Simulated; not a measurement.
**NaCl (model cell, started as zinc blende): from the cell to its phonons**

How does NaCl (model cell, started as zinc blende) vibrate, and is this structure a minimum?

Program: an electronic-structure code. Level of theory: DFT PBE, scalar-relativistic, plane waves, PAW; PAW set soft_1. Results are calculated unless marked as measured.

Most raw output is cut from this account.

The structure was built from a prototype and need not be the compound's stable phase.

## (1) Set-up

It takes space group F-43m (No. 216, cubic). The conventional cell has a = 6.143 Å, b = 6.143 Å, c = 6.143 Å, α = 90.00°, β = 90.00°, γ = 90.00°. Nearest to Na lie 4 Cl at 2.66 Å. Nearest to Cl lie 4 Na at 2.66 Å. Farther neighbours and most contacts between anions are not listed.

## (2) Bringing the structure to rest

Harmonic phonons are second derivatives at a point where the forces vanish, and they are wanted at zero stress, so atoms and cell are relaxed first.

The input, input.yaml:

```yaml
crystal:
  lattice:
    - [0.0, 3.07173, 3.07173]
    - [3.07173, 0.0, 3.07173]
    - [3.07173, 3.07173, 0.0]
  atoms:
    - { symbol: Na, position: [0.0, 0.0, 0.0] }
    - { symbol: Cl, position: [0.25, 0.25, 0.25] }
kpoints:
  mp_grid: { grid: [6, 6, 6] }
hamiltonian:
  xc: pbe
  pseudopotentials: { kind: paw, paw: { folder: soft_1 } }
scf:
  occupations: { method: gaussian, width: 0.02 }
output:
  forces: true
  stress: true
  eigenvalues: true
relax:
  adjacent_minimum: "off"
  f_tol: 0.005
  max_steps: 80
  cell: { stress_tol: 0.05 }
```

Launch:

```console
dft run input.yaml --threads 4 --pin off --max-ram 10240MiB --backend cpu --events-out ev --progress --plain --runs-dir out
```

Wall time 1.6 s (4 threads of Intel Xeon Platinum 8488C (Sapphire Rapids), shared host); peak memory 0.45 GiB; 5.2 s of CPU time.

The steps of the relaxation:

| step | energy less that of the first step (eV) | largest force component (eV/Å) | pressure (GPa) | volume (Å³) |
| --- | --- | --- | --- | --- |
| 1 | 0.0000 | 0.0000 | 1.01 | 57.97 |
| 2 | -0.0073 | 0.0000 | 0.47 | 59.56 |
| 3 | -0.0095 | 0.0000 | 0.04 | 61.02 |
| 4* | -0.0096 | 0.0000 | 0.04 | 61.02 |

Relaxation steps marked * repeat the geometry before them on a plane-wave basis chosen anew for their cell, so energy and pressure can jump there.

Forces are held to the 24 operations that the run works with; a distortion that breaks them can't arise in this run.

| conventional cell, symmetrised | before | after | change |
| --- | --- | --- | --- |
| a (Å) | 6.143 | 6.250 | +1.7 % |
| b (Å) | 6.143 | 6.250 | +1.7 % |
| c (Å) | 6.143 | 6.250 | +1.7 % |
| volume (Å³/atom) | 28.98 | 30.51 | +5.3 % |

The relaxed structure:

```cif
data_structure
_symmetry_space_group_name_H-M 'P 1'
_symmetry_Int_Tables_number 1
_cell_length_a 4.4191
_cell_length_b 4.4191
_cell_length_c 4.4191
_cell_angle_alpha 60.000
_cell_angle_beta 60.000
_cell_angle_gamma 60.000
_cell_volume 61.02
loop_
_atom_site_label
_atom_site_type_symbol
_atom_site_fract_x
_atom_site_fract_y
_atom_site_fract_z
_atom_site_occupancy
Na1 Na 0.00000 0.00000 0.00000 1
Cl2 Cl 0.25000 0.25000 0.25000 1
```

This step gave:

| Property | Result |
| --- | --- |
| pressure | 0.03930 GPa |
| gap on the k-mesh | 4.856 eV |
| volume per atom | 30.51 Å³ |
| direct gap on mesh | 4.856 eV |

In this step the volume went from 28.98 to 30.51 Å³/atom.

## (3) Relaxing to small forces for the phonons

Phonons need a cell at rest on their own settings, so the relaxation is repeated with tight tolerances on forces and stress, using the mesh and the filling of the phonon run that follows.

input.yaml, the sections that differ from step 2:

```yaml
crystal:
  lattice:
    - [0.0, 3.1247646155, 3.1247646155]
    - [3.1247646155, 0.0, 3.1247646155]
    - [3.1247646155, 3.1247646155, 0.0]
  atoms:
    - { symbol: Na, position: [0.0, 0.0, 0.0] }
    - { symbol: Cl, position: [0.25, 0.25, 0.25] }
kpoints:
  mp_grid: { grid: [8, 8, 8] }
scf:
  occupations: { method: fixed }
relax:
  adjacent_minimum: "off"
  f_tol: 0.001
  max_steps: 60
  cell: { stress_tol: 0.01 }
# hamiltonian, output: as in step 2
```

Wall time 2.6 s (4 threads); peak memory 0.45 GiB; 9 s of CPU time.

Little changed from the start: no atom moved by 0.005 Å and no cell edge by 0.1 %.

This step gave:

```yaml
pressure: 1.10e-4 GPa
gap_on_the_k_mesh: 4.850 eV
volume_per_atom: 30.58 Å³
direct_gap_on_mesh: 4.850 eV
```

The forces vanish by symmetry and the pressure is 0.000 GPa, within the tolerances set. The cell now holds 30.58 Å³/atom.

## (4) Modes at Γ

The zone centre comes first: it holds the modes that light can see, as far as symmetry allows. The response to a homogeneous field gives the Born charges and the dielectric tensor, and its change with displacement the Raman tensors.

input.yaml, the sections that differ from step 3:

```yaml
crystal:
  lattice:
    - [0.0, 3.1271925821, 3.1271925821]
    - [3.1271925821, 0.0, 3.1271925821]
    - [3.1271925821, 3.1271925821, 0.0]
  atoms:
    - { symbol: Na, position: [0.0, 0.0, 0.0] }
    - { symbol: Cl, position: [0.25, 0.25, 0.25] }
output:
  eigenvalues: true
phonons:
  method: dfpt
  dielectric: true
  rigid_motions: translations
  raman: true
# kpoints, hamiltonian, scf: as in step 3
# relax: removed
```

Wall time 32 s (4 threads); peak memory 0.81 GiB.

This step gave:

```
sum-rule residual before enforcement                    : 8.41e-4 eV/Å²
miss of the charge sum rule                             : 4.10e-5 e
point group                                             : -43m
highest optical mode at the zone centre (no LO-TO term) : 184.7 cm⁻¹
lowest optical zone-centre mode                         : 184.7 cm⁻¹
mean high-frequency dielectric constant                 : 2.074
largest Born charge (third of the trace)                : 1.011 e
mean static dielectric constant                         : 3.804
top of the zone-centre spectrum with the field          : 250.1 cm⁻¹
```

Without the LO-TO term. Patterns of degenerate modes are one choice out of their space. Modes at Γ, with each element's share of the kinetic energy:

| mode | frequency (cm⁻¹) | symmetry | Na % | Cl % |
| --- | --- | --- | --- | --- |
| 1 | 0.0 | acoustic | 39 | 61 |
| 2 | 0.0 | acoustic | 39 | 61 |
| 3 | 0.0 | acoustic | 39 | 61 |
| 4 | 184.7 | T2 | 61 | 39 |
| 5 | 184.7 | T2 | 61 | 39 |
| 6 | 184.7 | T2 | 61 | 39 |

Displacements in mode 5 (184.7 cm⁻¹), the largest set to 1:
```
Na1  0.00  1.00 -0.01
Cl2  0.00 -0.65  0.01
```

Optical modes at the zone centre, without and with the macroscopic field of the longitudinal modes; each column is sorted by frequency, so a row need not hold one and the same mode. Modes with and without the field, by row:

| rank among optical modes | no field (cm⁻¹) | q along (1, 0, 0) (cm⁻¹) |
| --- | --- | --- |
| 1 | 184.7 | 184.7 |
| 2 | 184.7 | 184.7 |
| 3 | 184.7 | 250.1 |

Born charge (rows field, columns displacement) (e), principal values of the symmetric part by kind of site:

| atom | atoms with these values | low | middle | high | mean |
| --- | --- | --- | --- | --- | --- |
| Na1 | 1 | 1.01 | 1.01 | 1.01 | 1.01 |
| Cl2 | 1 | -1.01 | -1.01 | -1.01 | -1.01 |

In full for Cl2:

```
-1.01  0.00  0.00
 0.00 -1.01  0.00
 0.00  0.00 -1.01
```

High-frequency dielectric tensor:

```
2.07 0.00 0.00
0.00 2.07 0.00
0.00 0.00 2.07
```

Static dielectric tensor (ions relaxed, fixed cell):

```
3.80 0.00 0.00
0.00 3.80 0.00
0.00 0.00 3.80
```

Transverse modes. Infrared lines, with heights relative to the strongest:

| position (cm⁻¹) | label | relative intensity |
| --- | --- | --- |
| 185 | T2 | 100 |

Activity x (w_L - w)^4 (n + 1)/w, 532 nm, 300 K; modes without the macroscopic field alone. Lines of the Raman spectrum (strongest = 100):

| position (cm⁻¹) | label | relative intensity |
| --- | --- | --- |
| 185 | T2 | 100 |

Static second-order susceptibility (pm/V), twice the coefficient d of second-harmonic generation. Second order susceptibility, by row:

| field along | xx | yy | zz | yz | xz | xy |
| --- | --- | --- | --- | --- | --- | --- |
| x | 0 | 0 | 0 | 0.14 | 0 | 0 |
| y | 0 | 0 | 0 | 0 | 0.14 | 0 |
| z | 0 | 0 | 0 | 0 | 0 | 0.14 |

Before it was imposed, the acoustic sum rule was missed by 8.4e-4 eV/Å² and the charge sum rule by 4.1e-5 e. Small misses are needed for a sound result but don't prove that mesh and cutoff are converged. The lowest optical mode is real, 185 cm⁻¹.

## (5) Response at finite wavevector

Stability and thermal properties need the whole zone. Linear response on a 4×4×4 q mesh gives force constants as far as a supercell of that size would, and the tensors from the zone-centre run are typed in so that the long-range dipole term is interpolated apart.

input.yaml, the sections that differ from step 4:

```yaml
phonons:
  method: dfpt
  qmesh: [4, 4, 4]
  temperatures: { t_max: 1000, t_step: 50 }
  qpath:
    path:
      - [[0.0, 0.0, 0.0], [-0.5, -0.5, 0.0], [-0.375, -0.375, 0.25]]
      - [[-0.375, 0.0, 0.375], [0.0, 0.0, 0.0], [0.0, 0.0, 0.5], [-0.5, -0.25, 0.25], [-0.5, -0.5, 0.0]]
    npoints: 10
  non_analytic_term:
    high_frequency_dielectric_tensor: [[2.0742, 0.0, 0.0], [0.0, 2.0742, 0.0], [0.0, 0.0, 2.0742]]
    born_effective_charges:
      - { species: Na, tensor: [[1.0111, 0.0, 0.0], [0.0, 1.0111, 0.0], [0.0, 0.0, 1.0111]] }
      - { species: Cl, tensor: [[-1.0111, 0.0, 0.0], [0.0, -1.0111, 0.0], [0.0, 0.0, -1.0111]] }
    source: "zone-centre run at this cell"
# crystal, kpoints, hamiltonian, scf, output: as in step 4
```

It took 46 s on 4 threads; peak memory 1.1 GiB; 2.9 min of CPU time.

Numbers from this step:

| Property | Result |
| --- | --- |
| sum-rule residual before enforcement | 2.85e-4 eV/Å² |
| lowest frequency on the path | 0 cm⁻¹ |
| highest frequency on the path or at a solved wavevector | 250.1 cm⁻¹ |
| mean frequency | 136.9 cm⁻¹ |
| Debye temperature (second moment) | 279 K |
| logarithmic mean frequency | 118.3 cm⁻¹ |
| lowest mode on the q mesh (acoustic modes at Γ apart) | 28.05 cm⁻¹ |
| zero-point energy per atom | 25.46 meV |
| heat capacity at 300 K | 23.90 J/(mol atoms K) |
| vibrational entropy at 300 K | 39.62 J/(mol atoms K) |
| edges of the widest gap between branches, on path and mesh | 156.8, 175.1 cm⁻¹ |

Frequencies (cm⁻¹) solved at each irreducible wavevector; negative means imaginary. Frequencies by wavevector, by row:

| q in reciprocal lattice units | star | mode 1 | mode 2 | mode 3 | mode 4 | mode 5 | mode 6 |
| --- | --- | --- | --- | --- | --- | --- | --- |
| 0 0 0 | 1 | 0 | 0 | 0 | 184.7 | 184.7 | 184.7 |
| 0 0 0.25 | 8 | 28.1 | 28.1 | 92.8 | 184.6 | 184.6 | 231.6 |
| 0 0 -0.5 | 4 | 39.3 | 39.3 | 156.8 | 184.6 | 184.6 | 193.3 |
| 0 0.25 0.25 | 6 | 47.8 | 47.8 | 89.5 | 185 | 185 | 231.9 |
| 0 0.25 -0.5 | 24 | 56.4 | 82.6 | 137.1 | 184.6 | 186.8 | 196.1 |
| 0 0.25 -0.25 | 12 | 41.8 | 86.1 | 119.6 | 184.1 | 188.9 | 204.1 |
| 0 -0.5 -0.5 | 3 | 68.8 | 68.8 | 154.4 | 184.7 | 184.7 | 192.9 |
| 0.25 -0.5 -0.25 | 6 | 86 | 90.4 | 144.2 | 175.1 | 186.8 | 188.4 |

Interpolated from a 4×4×4 q mesh, with the LO-TO term (at Γ the limit along the path; where Γ stands inside the path, tables give the limit on arrival). Phonon branches along the path, in cm⁻¹:

| point | branch 1 | branch 2 | branch 3 | branch 4 | branch 5 | branch 6 |
| --- | --- | --- | --- | --- | --- | --- |
| Γ | 0 | 0 | 0 | 185 | 185 | 250 |
| halfway | 48 | 48 | 90 | 185 | 185 | 232 |
| X | 69 | 69 | 154 | 185 | 185 | 193 |
| halfway | 66 | 80 | 152 | 183 | 185 | 191 |
| U | 60 | 99 | 146 | 179 | 185 | 191 |
| jump to K | 60 | 99 | 146 | 179 | 185 | 191 |
| halfway | 30 | 66 | 96 | 184 | 187 | 223 |
| Γ | 0 | 0 | 0 | 185 | 185 | 250 |
| halfway | 28 | 28 | 93 | 185 | 185 | 232 |
| L | 39 | 39 | 157 | 185 | 185 | 193 |
| halfway | 55 | 80 | 147 | 184 | 187 | 188 |
| W | 86 | 90 | 144 | 175 | 187 | 188 |
| halfway | 77 | 79 | 150 | 181 | 186 | 190 |
| X | 69 | 69 | 154 | 185 | 185 | 193 |

The phonon density of states has structure finer than the step of the table below, so its rows give means over 5 cm⁻¹, whole bins alone (the curve runs from 1 to 249 cm⁻¹). Peaks (cm⁻¹: height): 185.0: 0.590.

Tetrahedra on a 20×20×20 mesh, mean over bins of 2 cm-1. Interpolated from a 4×4×4 q mesh. Phonon density of states against wavenumber; means over each step:

| wavenumber (cm⁻¹) | phonon density of states (1/cm⁻¹/cell) |
| --- | --- |
| 5 | 4.8e-4 |
| 10 | 0.00159 |
| 15 | 0.00336 |
| 20 | 0.00556 |
| 25 | 0.00815 |
| 30 | 0.0118 |
| 35 | 0.0177 |
| 40 | 0.0295 |
| 45 | 0.0341 |
| 50 | 0.0355 |
| 55 | 0.0368 |
| 60 | 0.0383 |
| 65 | 0.0397 |
| 70 | 0.0356 |
| 75 | 0.0283 |
| 80 | 0.0249 |
| 85 | 0.0234 |
| 90 | 0.0249 |
| 95 | 0.0231 |
| 100 | 0.0118 |
| 105 | 0.00670 |
| 110 | 0.00748 |
| 115 | 0.00873 |
| 120 | 0.0101 |
| 125 | 0.0121 |
| 130 | 0.0147 |
| 135 | 0.0191 |
| 140 | 0.0323 |
| 145 | 0.0367 |
| 150 | 0.0142 |
| 155 | 0.00332 |
| 160 | 1.2e-5 |
| 165 | 0 |
| 170 | 0 |
| 175 | 0.00339 |
| 180 | 0.0296 |
| 185 | 0.320 |
| 190 | 0.107 |
| 195 | 0.0314 |
| 200 | 0.0190 |
| 205 | 0.0158 |
| 210 | 0.0139 |
| 215 | 0.0124 |
| 220 | 0.0111 |
| 225 | 0.00988 |
| 230 | 0.00862 |
| 235 | 0.00726 |
| 240 | 0.00570 |
| 245 | 0.00373 |

The partial phonon density of states has structure finer than the step of the table below, so its rows give means over 5 cm⁻¹, whole bins alone (the curve runs from -10 to 266 cm⁻¹). Peaks (cm⁻¹: height): Cl 56.0: 0.0267, 142.8: 0.0360, 186.2: 0.118; Na 186.2: 0.187.

Phonopy on the run's constants, 15x15x15 mesh, Gaussian sigma 2.0 cm-1. Interpolated from a 4×4×4 q mesh. The partial phonon density of states by wavenumber; means over each step; values in 1/cm⁻¹/cell:

| wavenumber (cm⁻¹) | Cl | Na |
| --- | --- | --- |
| -5 | 1.6e-5 | 8.2e-6 |
| 0 | 9.7e-5 | 6.4e-5 |
| 5 | 5.2e-4 | 3.3e-4 |
| 10 | 0.00101 | 6.5e-4 |
| 15 | 0.00195 | 0.00127 |
| 20 | 0.00344 | 0.00224 |
| 25 | 0.00526 | 0.00343 |
| 30 | 0.00724 | 0.00475 |
| 35 | 0.0112 | 0.00733 |
| 40 | 0.0169 | 0.0112 |
| 45 | 0.0213 | 0.0141 |
| 50 | 0.0194 | 0.0129 |
| 55 | 0.0240 | 0.0159 |
| 60 | 0.0218 | 0.0145 |
| 65 | 0.0236 | 0.0158 |
| 70 | 0.0210 | 0.0140 |
| 75 | 0.0171 | 0.0113 |
| 80 | 0.0153 | 0.0101 |
| 85 | 0.0136 | 0.00873 |
| 90 | 0.0156 | 0.00987 |
| 95 | 0.0135 | 0.00842 |
| 100 | 0.00804 | 0.00486 |
| 105 | 0.00519 | 0.00280 |
| 110 | 0.00492 | 0.00248 |
| 115 | 0.00573 | 0.00274 |
| 120 | 0.00710 | 0.00322 |
| 125 | 0.00856 | 0.00351 |
| 130 | 0.0107 | 0.00395 |
| 135 | 0.0151 | 0.00447 |
| 140 | 0.0255 | 0.00495 |
| 145 | 0.0305 | 0.00406 |
| 150 | 0.0141 | 0.00152 |
| 155 | 0.00431 | 4.0e-4 |
| 160 | 3.4e-4 | 3.0e-5 |
| 165 | 1.1e-6 | 0 |
| 170 | 6.0e-6 | 1.3e-4 |
| 175 | 4.8e-4 | 0.00493 |
| 180 | 0.0193 | 0.0436 |
| 185 | 0.100 | 0.162 |
| 190 | 0.0446 | 0.0835 |
| 195 | 0.00798 | 0.0263 |
| 200 | 0.00441 | 0.0140 |
| 205 | 0.00438 | 0.0116 |
| 210 | 0.00421 | 0.00981 |
| 215 | 0.00388 | 0.00823 |
| 220 | 0.00378 | 0.00747 |
| 225 | 0.00351 | 0.00652 |
| 230 | 0.00299 | 0.00531 |
| 235 | 0.00280 | 0.00477 |
| 240 | 0.00213 | 0.00350 |
| 245 | 0.00144 | 0.00230 |
| 250 | 4.4e-4 | 6.9e-4 |
| 255 | 1.3e-5 | 2.2e-5 |
| 260 | 0 | 0 |

Second derivatives of the energy by pair, one row for each kind of neighbour of each atom listed. Each entry sums the pair over the periodic images of the supercell that the q mesh stands for, and in a polar crystal it holds the long-range dipole part too. Force constants by pair, by row:

| atom | neighbour | distance (Å) | third of the trace (eV/Å²) | along the pair's line (eV/Å²) |
| --- | --- | --- | --- | --- |
| Na1 | itself | 0 | 2.23 | – |
| Na1 | Cl | 2.708 | -0.5395 | -1.239 |
| Na1 | Na | 4.423 | -0.0084 | -0.1943 |
| Na1 | Cl | 5.186 | -5.00e-4 | 0.0938 |
| Na1 | Na | 6.254 | -0.0023 | -0.0495 |
| Na1 | Cl | 6.816 | 0.0155 | 0.0689 |
| Cl2 | itself | 0 | 2.419 | – |
| Cl2 | Na | 2.708 | -0.5395 | -1.239 |
| Cl2 | Cl | 4.423 | -0.0269 | -0.2179 |
| Cl2 | Na | 5.186 | -5.00e-4 | 0.0938 |
| Cl2 | Cl | 6.254 | -0.0024 | -0.049 |
| Cl2 | Na | 6.816 | 0.0155 | 0.0689 |

Harmonic thermodynamic functions per atom, from the density of states. Interpolated from a 4×4×4 q mesh. Thermodynamic functions, by row:

| T (K) | F_vib (meV/atom) | S (J/mol-atom/K) | C_V (J/mol-atom/K) |
| --- | --- | --- | --- |
| 0 | 25.46 | 0 | 0 |
| 50 | 24.27 | 6.307 | 9.601 |
| 100 | 18.5 | 15.84 | 17.81 |
| 200 | -5.89 | 30.14 | 22.71 |
| 300 | -42.33 | 39.62 | 23.9 |
| 400 | -87.16 | 46.57 | 24.35 |
| 500 | -138.3 | 52.02 | 24.56 |
| 600 | -194.7 | 56.51 | 24.68 |
| 700 | -255.3 | 60.32 | 24.75 |
| 800 | -319.5 | 63.63 | 24.79 |
| 900 | -387 | 66.55 | 24.82 |
| 1000 | -457.4 | 69.17 | 24.84 |

Harmonic mean-square displacement, third of the trace. Interpolated from a 4×4×4 q mesh. Mean square displacements, by row:

| T (K) | Na1 U_eq (Å²) | Cl2 U_eq (Å²) |
| --- | --- | --- |
| 0 | 0.00683 | 0.00557 |
| 100 | 0.01811 | 0.01663 |
| 300 | 0.05003 | 0.04705 |
| 600 | 0.0992 | 0.09353 |

Symmetry leaves 8 wavevectors to solve. The lowest mode among them, the acoustic zeros apart, lies at q = (0, 0, 0.25) and is real, 28.1 cm⁻¹.

## (6) Another isotope

An isotope changes the mass and not the force constants, so no new electronic calculation is needed; the shifts show which modes move this element.

The same force constants with the mass of Cl changed from 35.450 to 36.966 u (phonopy, no LO-TO term). Both lists are sorted by frequency; levels can cross, so a row need not hold one and the same mode. Modes under 3 cm⁻¹ are left out. Isotope shifts, by row:

| q | rank | natural mass (cm⁻¹) | changed mass (cm⁻¹) |
| --- | --- | --- | --- |
| 0 0 0 | 4 | 184.7 | 183.2 |
| 0 0 0 | 5 | 184.7 | 183.2 |
| 0 0 0 | 6 | 184.7 | 183.2 |
| 0 0 0.25 | 1 | 28.05 | 27.69 |
| 0 0 0.25 | 2 | 28.05 | 27.69 |
| 0 0 0.25 | 3 | 92.79 | 91.55 |
| 0 0 0.25 | 4 | 184.6 | 183.1 |
| 0 0 0.25 | 5 | 184.6 | 183.1 |
| 0 0 0.25 | 6 | 231.6 | 229.9 |
| 0 0 -0.5 | 1 | 39.31 | 38.81 |
| 0 0 -0.5 | 2 | 39.31 | 38.81 |
| 0 0 -0.5 | 3 | 156.8 | 153.7 |
| 0 0 -0.5 | 4 | 184.6 | 183.1 |
| 0 0 -0.5 | 5 | 184.6 | 183.1 |
| 0 0 -0.5 | 6 | 193.3 | 193.1 |
| 0 0.25 0.25 | 1 | 47.79 | 47.19 |
| 0 0.25 0.25 | 2 | 47.79 | 47.19 |
| 0 0.25 0.25 | 3 | 89.52 | 88.31 |
| 0 0.25 0.25 | 4 | 185 | 183.5 |
| 0 0.25 0.25 | 5 | 185 | 183.5 |
| 0 0.25 0.25 | 6 | 231.9 | 230.2 |

A mode of this element alone would shift by -2.07 %. The highest zone-centre frequency without the field goes from 184.7 to 183.2 cm⁻¹ (-0.8 %). The product of the frequency ratios over all optical modes at Γ is 0.976; the product rule, (m/m′)^(3k/2) (M′/M)^(3/2) with k = 1 such atoms and M the mass of the cell, gives 0.976.

## (7) Summary of results

```yaml
space_group_after_relaxation_within_0p01_a: F-43m
volume_per_atom: 30.6 Å³
gap_on_the_k_mesh: 4.85 eV
highest_optical_mode_at_the_zone_centre_no_lo_to_term: 185 cm⁻¹
top_of_the_zone_centre_spectrum_with_the_field: 250 cm⁻¹
lowest_optical_zone_centre_mode: 185 cm⁻¹
mean_high_frequency_dielectric_constant: 2.07
mean_static_dielectric_constant: 3.80
largest_born_charge_third_of_the_trace: 1.01 e
lowest_mode_on_the_q_mesh_acoustic_modes_at_gamma_apart: 28.1 cm⁻¹
highest_frequency_on_the_path_or_at_a_solved_wavevector: 250 cm⁻¹
zero_point_energy_per_atom: 25.5 meV
heat_capacity_at_300_k: 23.9 J/(mol atoms K)
vibrational_entropy_at_300_k: 39.6 J/(mol atoms K)
debye_temperature_second_moment: 279 K
imaginary_modes_on_the_4x4x4_q_mesh: none
```

What this shows: The structure is a minimum as far as tested: no mode is imaginary at the 8 irreducible wavevectors of the 4×4×4 mesh, and the softest away from the acoustic zeros lies at 28 cm⁻¹. Without the field, the optical modes at Γ form one degenerate level at 185 cm⁻¹. With the macroscopic field of the longitudinal modes the top of the zone-centre spectrum lies at 250 cm⁻¹, against 185 cm⁻¹ without it. Lattice motion raises the mean dielectric constant from 2.074 to 3.804. The strongest infrared line is at 185 cm⁻¹. Averaged over orientations, the strongest Raman line at 532 nm and 300 K is at 185 cm⁻¹, among the modes without the field; their longitudinal partners can be Raman active too. On the path and the mesh, the widest gap between branches runs from 157 to 175 cm⁻¹. The program warns that the interpolation holds no quadrupole term, so branches close to Γ can be off in this crystal. The starting cell was built on a prototype and not taken from a measurement, so the phase need not exist. These are harmonic frequencies at zero temperature: anharmonic shifts, linewidths and thermal expansion are left out.

[Logs are printed without paths, hosts, clocks, repeated set-up lines and the standing remarks that a program may print on its own settings, such as how far it seeks lower states.]

[Hosts, paths, dates, database ids (printed as entryN), source tags and the programs' standing remarks are cut or masked in the printed files.]
